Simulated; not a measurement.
# Simulated STM of Ag(100)-(3x1)-P, top site, part 2 of 3

What would an STM show on Ag(100)-(3x1)-P, top site at several biases?

Plane-wave DFT, PBEsol, built-in PAW (the session's first sound run).

So far, work function, upper face (eV): step 2 (relaxing the slab) 5.20.

**3. Images and spectra**

This step: plane-wave DFT, PBEsol, built-in PAW; Tersoff-Hamann images.

In the Tersoff-Hamann model the current follows the density of the states between the Fermi level and the bias, at the tip's place. That density is a faint tail, so the mesh is dense, empty bands are added and converged tightly, and narrow windows give the spectrum.

Input file input.yaml:

```yaml
crystal:
  lattice:
    - [8.6762002052, 0.0, 0.0]
    - [0.0, 2.8920667351, 0.0]
    - [0.0, 0.0, 25.7049058349]
  atoms:
    - { symbol: Ag, position: [0.16666667, 0.5, 0.3306761773] }
    - { symbol: Ag, position: [0.5, 0.5, 0.3306761773] }
    - { symbol: Ag, position: [0.83333333, 0.5, 0.3306761773] }
    - { symbol: Ag, position: [0.0, 0.0, 0.4102329753] }
    - { symbol: Ag, position: [0.33333333, 0.0, 0.4102329753] }
    - { symbol: Ag, position: [0.66666667, 0.0, 0.4102329753] }
    - { symbol: Ag, position: [0.168408363, 0.5, 0.4869063635] }
    - { symbol: Ag, position: [0.5, 0.5, 0.490775719] }
    - { symbol: Ag, position: [0.831591637, 0.5, 0.4869063635] }
    - { symbol: Ag, position: [0.0, 0.0, 0.562605337] }
    - { symbol: Ag, position: [0.3299428732, 0.0, 0.5671932266] }
    - { symbol: Ag, position: [0.6700571268, 0.0, 0.5671932266] }
    - { symbol: P, position: [0.0, 0.0, 0.6527061364] }
kpoints:
  mp_grid: { grid: [8, 20, 1] }
hamiltonian:
  xc: pbesol
scf:
  occupations: { method: fermi_dirac, width: 0.05 }
  convergence: { dr2_threshold: 1.0e-09 }
  n_extra_bands: 26
efield:
  axis: 3
  dipole_correction: true
  ramp_position: 0.97
  ramp_width: 0.06
output:
  band_densities:
    - { e_range: [-0.2, 0] }
    - { e_range: [-0.7, 0] }
    - { e_range: [-1.5, 0] }
    - { e_range: [0, 0.2] }
    - { e_range: [0, 0.7] }
    - { e_range: [0, 1.5] }
    - { e_range: [-2.0, -1.8] }
    - { e_range: [-1.8, -1.6] }
    - { e_range: [-1.6, -1.4] }
    - { e_range: [-1.4, -1.2] }
    - { e_range: [-1.2, -1.0] }
    - { e_range: [-1.0, -0.8] }
    - { e_range: [-0.8, -0.6] }
    - { e_range: [-0.6, -0.4] }
    - { e_range: [-0.4, -0.2] }
    - { e_range: [0.2, 0.4] }
    - { e_range: [0.4, 0.6] }
    - { e_range: [0.6, 0.8] }
    - { e_range: [0.8, 1.0] }
    - { e_range: [1.0, 1.2] }
    - { e_range: [1.2, 1.4] }
    - { e_range: [1.4, 1.6] }
    - { e_range: [1.6, 1.8] }
    - { e_range: [1.8, 2.0] }
  band_residual_tolerance: 0.0001
  dos: { projected: true, e_range: [-5, 4] }
  write_potential: true
  write_density: true
  volumetric_format: npy
```

Run with:

```sh
$ dft run input.yaml --threads 4 --pin off --max-ram 12288MiB --backend cpu --events-out ev --progress --plain --runs-dir out
```

Numbers of over 12 decimals in the logs are rounded to 6 here.

The program printed:

```text
[...]
Crystal: 13 atoms, lattice volume = 644.991 Å³
Basis set: ecut = 420 eV, 12637 PW (Γ)
Bands: 143, of which v1, the nominal top of the filled ones, is band 117 counted from 1 (116 counted from 0)
Symmetry: 4 space group operations
[...]
k-points: 55 of 160
[...]
SCF iter   1: F=—  HF=-91002.145801 eV  |F-HF|=—  |Δ(HF+E_count)|=         —  Δρ=5.49e-3  dr2=6.02e-1  ethr=1.77e-3  p=-0.130 e·Å  D=-3.63e-2 V/Å  ΔV_dip=0.93 eV  dr2_dipole=2.01e-1  V_vac-E_F(+/−)=5.22/4.29 eV  ⟨swp⟩=7.6  Hψ=33771  notcnv=0  defer=590
[...]
SCF iter  11: F=-91002.093601 eV  HF=-91002.093601 eV  |F-HF|=9.90e-10  |Δ(HF+E_count)|=   1.60e-9  Δρ=1.97e-7  dr2=3.64e-10  ethr=1.00e-12  p=-0.109 e·Å  D=-3.05e-2 V/Å  ΔV_dip=0.78 eV  dr2_dipole=7.18e-11  V_vac-E_F(+/−)=5.19/4.41 eV  ⟨swp⟩=20.8  Hψ=42582  notcnv=0
SCF 1 converged in 11 iterations: F = -91002.093601 eV  dr2 = 3.64e-10
[...]
SCF converged after 11 iterations
Free energy (F): -91002.093601 eV
[...]
Internal energy: -91002.061017 eV  (E = F + TS)
E sigma→0 (E₀):  -91002.077309 eV
Entropy (-TS):   -0.032584 eV (-2.506 meV/atom)
Fermi energy:    2.526018 eV
Dipole field:    D = -0.030510 V/Å  (p = -0.108752 e·Å, saw-weighted, corrected)
Work function:   Φ+ = 5.1951 eV   Φ− = 4.4108 eV
[...]
--- Band table (eV; the first three rows and the last of 55) ---
  k-point 0: bands = [... 113 lower, -0.2942, -0.2413, -0.0094, 1.1718, 1.2866, 2.3254, 2.7109, 3.3705, ... 22 higher]
  k-point 1: bands = [... 113 lower, -0.1657, -0.0700, 0.1494, 1.2585, 1.3533, 2.4024, 2.7708, 3.4531, ... 22 higher]
  k-point 2: bands = [... 113 lower, 0.0479, 0.2378, 0.4458, 1.4882, 1.5318, 2.6192, 2.9438, 3.6824, ... 22 higher]
  k-point 54: bands = [... 113 lower, 2.6514, 2.8879, 3.0449, 3.6219, 3.6301, 3.6566, 3.6834, 4.8274, ... 22 higher]
--- Band densities, each state counted as filled ---
  window                                       electrons  max residual (eV)  cut levels
  e_range: [-0.2, 0]                            0.787500             3.1e-6           0
  e_range: [-0.7, 0]                            3.137500             3.1e-6           0
  e_range: [-1.5, 0]                            6.500000             3.1e-6           0
  e_range: [0, 0.2]                             0.900000             2.1e-5           0
  e_range: [0, 0.7]                             3.400000             2.4e-5           0
  e_range: [0, 1.5]                             6.812500             4.9e-5           0
  e_range: [-2, -1.8]                           0.750000             1.1e-6           0
  e_range: [-1.8, -1.6]                         0.625000             1.1e-6           0
  e_range: [-1.6, -1.4]                         0.700000             1.1e-6           0
  e_range: [-1.4, -1.2]                         0.875000             1.3e-6           0
  e_range: [-1.2, -1]                           0.887500             1.0e-6           0
  e_range: [-1, -0.8]                           0.750000             1.1e-6           0
  e_range: [-0.8, -0.6]                         0.850000             2.1e-6           0
  e_range: [-0.6, -0.4]                         0.862500             2.3e-6           0
  e_range: [-0.4, -0.2]                         1.012500             2.1e-6           0
  e_range: [0.2, 0.4]                           1.337500             2.2e-5           0
  e_range: [0.4, 0.6]                           0.737500             2.2e-5           0
  e_range: [0.6, 0.8]                           0.950000             4.9e-5           0
  e_range: [0.8, 1]                             0.787500             4.5e-5           0
  e_range: [1, 1.2]                             0.962500             3.5e-5           0
  e_range: [1.2, 1.4]                           0.862500             3.5e-5           0
  e_range: [1.4, 1.6]                           0.600000             3.0e-5           0
  e_range: [1.6, 1.8]                           0.912500             3.2e-5           0
  e_range: [1.8, 2]                             0.800000             3.2e-5           0
```

Run time: 4.5 min. Hardware: 4 threads of Arm Neoverse V1, shared host; peak memory 5.3 GiB.

In the SCF lines HF is the Harris–Foulkes energy and dr2 the Hartree energy of the density residual, in eV; the loop may stop once dr2 is under the threshold and the program's other checks hold. Hψ counts applications of the Hamiltonian.

This step gave:

| Item | Value |
| --- | --- |
| energy at zero smearing | -91002.0773 eV |
| work function, upper face | 5.195 eV |
| work function, lower face | 4.411 eV |
| dipole along the normal | -0.1088 e·Å |
| decay constant at -0.2 V | 1.337 Å⁻¹ |
| decay constant at -0.7 V | 1.328 Å⁻¹ |
| decay constant at -1.5 V | 1.354 Å⁻¹ |
| decay constant at +0.2 V | 1.355 Å⁻¹ |
| decay constant at +0.7 V | 1.311 Å⁻¹ |
| decay constant at +1.5 V | 1.214 Å⁻¹ |
| step between the vacuum levels | 0.7843 eV |

Tip height over the top atom over a1 and a2. Constant current at the density 2.549e-07 e/Å^3, sample bias +0.2 V.

Ten even steps from '0' (2.94 Å) to '9' (4.90 Å):
```
999998877653210001235677889999
999998876653210001235667889999
999998876653210001235667889999
999998876543210001234567889999
999998876543210001234567889999
999988876543210001234567888999
999988776543210001234567788999
999988776543200000234567788999
999988776543200000234567788999
999888776543200000234567788899
999988776543200000234567788999
999988776543200000234567788999
999988776543210001234567788999
999988876543210001234567888999
999998876543210001234567889999
999998876543210001234567889999
999998876653210001235667889999
999998876653210001235667889999
999998877653210001235677889999
999998877653210001235677889999
```
Columns: a1 from 0 to 0.967; rows upwards: a2 from 0 to 0.95.

Tip height over the top atom over a1 and a2. Constant current at the density 4.351e-05 e/Å^3, sample bias +0.7 V.

Ten even steps from '0' (1.77 Å) to '9' (3.46 Å):
```
999998765432100000123456789999
999988765432100000123456788999
999988765431100000113456788999
999988765431000000013456788999
999887765421000000012456778899
998887765321000000012356778889
888877654321000000012345677888
888877654321000000012345677888
888777654321000000012345677788
888776654321000000012345667788
888777654321000000012345677788
888877654321000000012345677888
888877654321000000012345677888
998887765321000000012356778889
999887765421000000012456778899
999988765431000000013456788999
999988765431100000113456788999
999988765432100000123456788999
999998765432100000123456789999
999998765432100000123456789999
```
Columns: a1 from 0 to 0.967; rows upwards: a2 from 0 to 0.95.

Tip height over the top atom over a1 and a2. Constant current at the density 8.359e-07 e/Å^3, sample bias +0.7 V.

Ten even steps from '_' (3.70 Å) to '@' (4.84 Å):
```
@@@@@@@@@@%%####**++==::..__________..::==++**####%%@@@@@@@@
@@@@@@@@%%%%####**++--::..__________..::--++**####%%%%@@@@@@
@@@@@@@@%%%%##****==--::..__________..::--==****##%%%%@@@@@@
@@@@@@@@%%%%##**++==--::..__________..::--==++**##%%%%@@@@@@
@@@@@@@@%%%%##**++==--::..__________..::--==++**##%%%%@@@@@@
@@@@@@%%%%####**++==--::..__________..::--==++**####%%%%@@@@
@@@@@@%%%%####**++==--::..__________..::--==++**####%%%%@@@@
@@@@%%%%%%####**++==--::..__________..::--==++**####%%%%%%@@
@@%%%%%%%%####**++==--::..__________..::--==++**####%%%%%%%%
@@%%%%%%%%##****++==--::..__________..::--==++****##%%%%%%%%
@@%%%%%%%%####**++==--::..__________..::--==++**####%%%%%%%%
@@@@%%%%%%####**++==--::..__________..::--==++**####%%%%%%@@
@@@@@@%%%%####**++==--::..__________..::--==++**####%%%%@@@@
@@@@@@%%%%####**++==--::..__________..::--==++**####%%%%@@@@
@@@@@@@@%%%%##**++==--::..__________..::--==++**##%%%%@@@@@@
@@@@@@@@%%%%##**++==--::..__________..::--==++**##%%%%@@@@@@
@@@@@@@@%%%%##****==--::..__________..::--==****##%%%%@@@@@@
@@@@@@@@%%%%####**++--::..__________..::--++**####%%%%@@@@@@
@@@@@@@@@@%%####**++==::..__________..::==++**####%%@@@@@@@@
@@@@@@@@@@%%####**++==::..__________..::==++**####%%@@@@@@@@
```
Columns: a1 from 0 to 0.967; rows upwards: a2 from 0 to 0.95.

Tip height over the top atom over a1 and a2. Constant current at the density 1.648e-07 e/Å^3, sample bias -0.2 V.

Values in Å, 12 rows by 16 columns, each cell a mean:
```
4.83 4.80 4.71 4.57 4.37 4.10 3.77 3.46 3.37 3.59 3.93 4.24 4.47 4.65 4.76 4.82
4.82 4.79 4.70 4.57 4.36 4.09 3.76 3.45 3.36 3.58 3.92 4.23 4.47 4.64 4.75 4.81
4.81 4.78 4.69 4.55 4.35 4.08 3.75 3.44 3.35 3.57 3.91 4.22 4.45 4.62 4.74 4.80
4.80 4.76 4.68 4.54 4.33 4.06 3.73 3.42 3.33 3.55 3.89 4.20 4.44 4.61 4.72 4.78
4.79 4.75 4.66 4.52 4.32 4.05 3.72 3.41 3.32 3.54 3.88 4.19 4.42 4.60 4.71 4.77
4.78 4.74 4.66 4.52 4.32 4.04 3.71 3.40 3.32 3.53 3.87 4.18 4.42 4.59 4.71 4.77
4.78 4.75 4.66 4.52 4.32 4.05 3.71 3.41 3.32 3.54 3.87 4.18 4.42 4.59 4.71 4.77
4.79 4.76 4.67 4.53 4.33 4.06 3.73 3.42 3.33 3.55 3.88 4.19 4.43 4.60 4.72 4.78
4.80 4.77 4.68 4.55 4.34 4.07 3.74 3.43 3.34 3.56 3.90 4.21 4.45 4.62 4.73 4.79
4.82 4.78 4.70 4.56 4.36 4.09 3.76 3.45 3.36 3.58 3.92 4.22 4.46 4.63 4.75 4.81
4.83 4.79 4.71 4.57 4.37 4.10 3.77 3.46 3.37 3.59 3.93 4.23 4.47 4.64 4.75 4.82
4.83 4.80 4.71 4.58 4.38 4.11 3.78 3.46 3.37 3.60 3.94 4.24 4.48 4.65 4.76 4.82
```
Columns: a1 from 0 to 0.967; rows upwards: a2 from 0 to 0.95.

Density over a1 and a2. Constant height 4.5 Å over the top atom, sample bias -0.2 V.

Ten even steps from '0' (0.13 × 1e-7 e/Å³) to '9' (4.20 × 1e-7 e/Å³):
```
999876432110000000001123467899
999875432110000000001123457899
998875432110000000001123457889
998765432110000000001123456789
988765432110000000001123456788
888765432110000000001123456788
888765432110000000001123456788
887765432100000000000123456778
887665432100000000000123456678
887665432100000000000123456678
887665432100000000000123456678
887765432100000000000123456778
888765432110000000001123456788
888765432110000000001123456788
988765432110000000001123456788
998765432110000000001123456789
998875432110000000001123457889
999875432110000000001123457899
999876432110000000001123467899
999876432110000000001123467899
```
Columns: a1 from 0 to 0.967; rows upwards: a2 from 0 to 0.95.

The local density of states 4 A over the top atom by energy, zero at the Fermi level; values in e/(Å³ eV):

| energy (eV) | mean over the cell | over P (atom 13) |
| --- | --- | --- |
| -1.90 | 1.6e-6 | 4.8e-6 |
| -1.70 | 1.3e-6 | 3.7e-6 |
| -1.50 | 2.7e-6 | 7.7e-6 |
| -1.30 | 2.6e-6 | 6.8e-6 |
| -1.10 | 3.3e-6 | 8.6e-6 |
| -0.90 | 3.3e-6 | 8.7e-6 |
| -0.70 | 2.4e-6 | 6.4e-6 |
| -0.50 | 4.8e-6 | 1.3e-5 |
| -0.30 | 7.2e-6 | 2.2e-5 |
| -0.10 | 3.1e-6 | 8.6e-6 |
| 0.10 | 4.9e-6 | 1.7e-5 |
| 0.30 | 5.6e-6 | 1.7e-5 |
| 0.50 | 3.3e-6 | 7.5e-6 |
| 0.70 | 3.6e-6 | 9.9e-6 |
| 0.90 | 6.8e-6 | 1.9e-5 |
| 1.10 | 6.2e-6 | 1.6e-5 |
| 1.30 | 5.4e-6 | 1.4e-5 |
| 1.50 | 7.3e-6 | 1.8e-5 |
| 1.70 | 7.8e-6 | 1.7e-5 |
| 1.90 | 9.4e-6 | 2.1e-5 |

States from 0 to 0.2 eV. Planar mean of the window's density against height over the top atom:

| height over the top atom (Å) | planar mean of the window's density (e/Å³) |
| --- | --- |
| 1.50 | 9.0e-4 |
| 1.75 | 4.7e-4 |
| 2.00 | 2.4e-4 |
| 2.25 | 1.2e-4 |
| 2.50 | 6.0e-5 |
| 2.75 | 3.0e-5 |
| 3.00 | 1.5e-5 |
| 3.25 | 7.6e-6 |
| 3.50 | 3.8e-6 |
| 3.75 | 1.9e-6 |
| 4.00 | 9.8e-7 |
| 4.25 | 5.0e-7 |
| 4.50 | 2.5e-7 |
| 4.75 | 1.3e-7 |
| 5.00 | 6.7e-8 |
| 5.25 | 3.5e-8 |
| 5.50 | 1.8e-8 |
| 5.75 | 9.4e-9 |
| 6.00 | 4.9e-9 |
| 6.25 | 2.6e-9 |
| 6.50 | 1.4e-9 |
| 6.75 | 7.5e-10 |
| 7.00 | 4.2e-10 |

Projected DOS per atom over height of the atomic layer and energy from the Fermi level. Layers: Ag3 Ag3 Ag3 Ag3 P from below.

Values in states/eV, 22 rows by 5 columns, each cell a mean:
```
0.19 0.13 0.11 0.17 0.26
0.28 0.14 0.11 0.14 0.35
0.23 0.12 0.12 0.15 0.26
0.11 0.13 0.15 0.18 0.21
0.11 0.13 0.14 0.15 0.49
0.15 0.18 0.19 0.18 0.23
0.16 0.16 0.16 0.17 0.66
0.18 0.19 0.19 0.17 0.60
0.22 0.22 0.20 0.21 1.14
0.22 0.18 0.14 0.22 1.54
0.29 0.22 0.20 0.26 1.29
0.24 0.20 0.17 0.24 1.27
0.26 0.20 0.21 0.25 1.10
0.25 0.20 0.20 0.24 0.82
0.25 0.21 0.21 0.22 0.50
0.39 0.25 0.29 0.31 0.83
1.84 1.94 1.84 1.47 0.35
4.41 3.50 3.23 3.48 0.29
4.22 2.40 2.66 3.46 0.37
4.06 2.21 2.15 3.67 0.43
3.49 3.09 3.16 3.35 0.42
2.36 2.85 2.96 2.91 0.30
```
Columns: height of the atomic layer (Å) from 8.5 to 16.8 (not evenly spaced); rows upwards: energy from the Fermi level (eV) from -4.97 to 3.92.

Band density in the ca plane at fractional y = 0.000, with atoms of Ag and P within 0.2 Å of it.

Ten steps, logarithmic in the rise over the least value, from '0' (0.00 × 1e-2 Å⁻³) to '9' (4.68 × 1e-2 Å⁻³), each cell a mean:
```
33333346765443445788845788886531000000000000
33333334444443444566536899986421000000000000
34333333334444444443345789875421000000000000
34333333444444444433334567654310000000000000
33333333333344444333334445443110000000000000
33333334443333333345543333221100000000000000
23333346664333333367643322110000000000000000
22333246764333333467644321100000000000000000
23333235653333333456544321000000000000000000
33333333333333333344443321000000000000000000
33333333333333333333443211000000000000000000
33433333333333333333443211000000000000000000
33333333333333333334443211000000000000000000
23333334443333333455444321000000000000000000
22333246764333333467644321000000000000000000
22333346764333333367643321100000000000000000
33333334554333333346543332211000000000000000
33333333333333443334433444332100000000000000
34333333344444444333334556553210000000000000
34333333344444444433345678765320000000000000
33333333334444444444435799986421000000000000
33333345654443445677746899986421000000000000
33333357875443445789955775676531000000000000
```
Columns run along c (16.0 Å, from fractional 0.30 to 0.92 of the cell), rows up along a (8.7 Å). Atoms in or near the plane, at fractional coordinates: Ag at (0.41, 0.00), Ag at (0.41, 0.33), Ag at (0.41, 0.67), Ag at (0.56, 0.00), Ag at (0.57, 0.33), Ag at (0.57, 0.67), P at (0.65, 0.00).

Band density in the ca plane at fractional y = 0.000, with atoms of Ag and P within 0.2 Å of it.

Ten steps, logarithmic in the rise over the least value, from '0' (0.00 Å⁻³) to '9' (0.17 Å⁻³), each cell a mean:
```
33333356765444455789856887887531000000000000
33333334544434445566546899987531000000000000
34433333344433444444445678875421000000000000
44433333344333444333334566654210000000000000
34433333344444443333333444432110000000000000
33333334444443333345543332221000000000000000
33333346764443333367643221110000000000000000
33333347874433333478644321000000000000000000
33333346664433333467544311000000000000000000
33333334443333333455443211000000000000000000
34443333333333333344443211000000000000000000
34443333333333333344443211000000000000000000
34433333333333333444443211000000000000000000
33333335554333333456543211000000000000000000
33333346764433333467644321000000000000000000
33333347874433333468743321100000000000000000
33333335654443333356643322111000000000000000
34333333444444333334433333322100000000000000
44433333344434443333334455543210000000000000
44433333334333444333345677765321000000000000
34433334444433444455446789886421000000000000
33333345654444445678746899987531000000000000
33333357875444456899966885787532000000000000
```
Columns run along c (16.0 Å, from fractional 0.30 to 0.92 of the cell), rows up along a (8.7 Å). Atoms in or near the plane, at fractional coordinates: Ag at (0.41, 0.00), Ag at (0.41, 0.33), Ag at (0.41, 0.67), Ag at (0.56, 0.00), Ag at (0.57, 0.33), Ag at (0.57, 0.67), P at (0.65, 0.00).

Band density in the ca plane at fractional y = 0.000, with atoms of Ag and P within 0.2 Å of it.

Ten steps, logarithmic in the rise over the least value, from '0' (0.00 Å⁻³) to '9' (0.35 Å⁻³), each cell a mean:
```
33333347774333445789856887887531000000000000
33333345554333444566646789986421000000000000
34433333333333344444445678775321000000000000
34433333333333333333334566654210000000000000
34433333333333333333333444432100000000000000
33333334544433333345533332221000000000000000
33333346764433333467643321110000000000000000
33333347874433333478754321000000000000000000
33333346764433333467544311000000000000000000
33433334444333333445443211000000000000000000
34443333333333333444443210000000000000000000
34443333333333333344443210000000000000000000
34433333333333333444443210000000000000000000
33333345554433333456544211000000000000000000
33333347874433333467654321000000000000000000
33333347874433333478754321100000000000000000
33333335654433333356643322111000000000000000
33433334444333333334433333321100000000000000
34433333333333333333334455543210000000000000
34433333333333333334445677764310000000000000
33333334443333444455445788876421000000000000
33333346664333445677746888887531000000000000
33333357874333445799956875787531000000000000
```
Columns run along c (16.0 Å, from fractional 0.30 to 0.92 of the cell), rows up along a (8.7 Å). Atoms in or near the plane, at fractional coordinates: Ag at (0.41, 0.00), Ag at (0.41, 0.33), Ag at (0.41, 0.67), Ag at (0.56, 0.00), Ag at (0.57, 0.33), Ag at (0.57, 0.67), P at (0.65, 0.00).

By hand: a state at energy E under a flat barrier decays with κ = 0.512 √(barrier in eV) Å⁻¹. For the window at +0.2 V the mean barrier is 5.20 − (+0.10) = 5.10 eV, so κ = 1.16 Å⁻¹ for states at the zone centre; the fit gives 1.36 Å⁻¹. It is larger, as for states with momentum along the surface, which decay faster.

Over the biases and setpoints the corrugation runs from 1.1 to 2.0 Å.

(Continued in part 3 of 3.)

[Logs are printed without paths, hosts, clocks, repeated set-up lines and the standing remarks that a program may print on its own settings, such as how far it seeks lower states.]

[Hosts, paths, dates, database ids (printed as entryN), source tags and the programs' standing remarks are cut or masked in the printed files.]
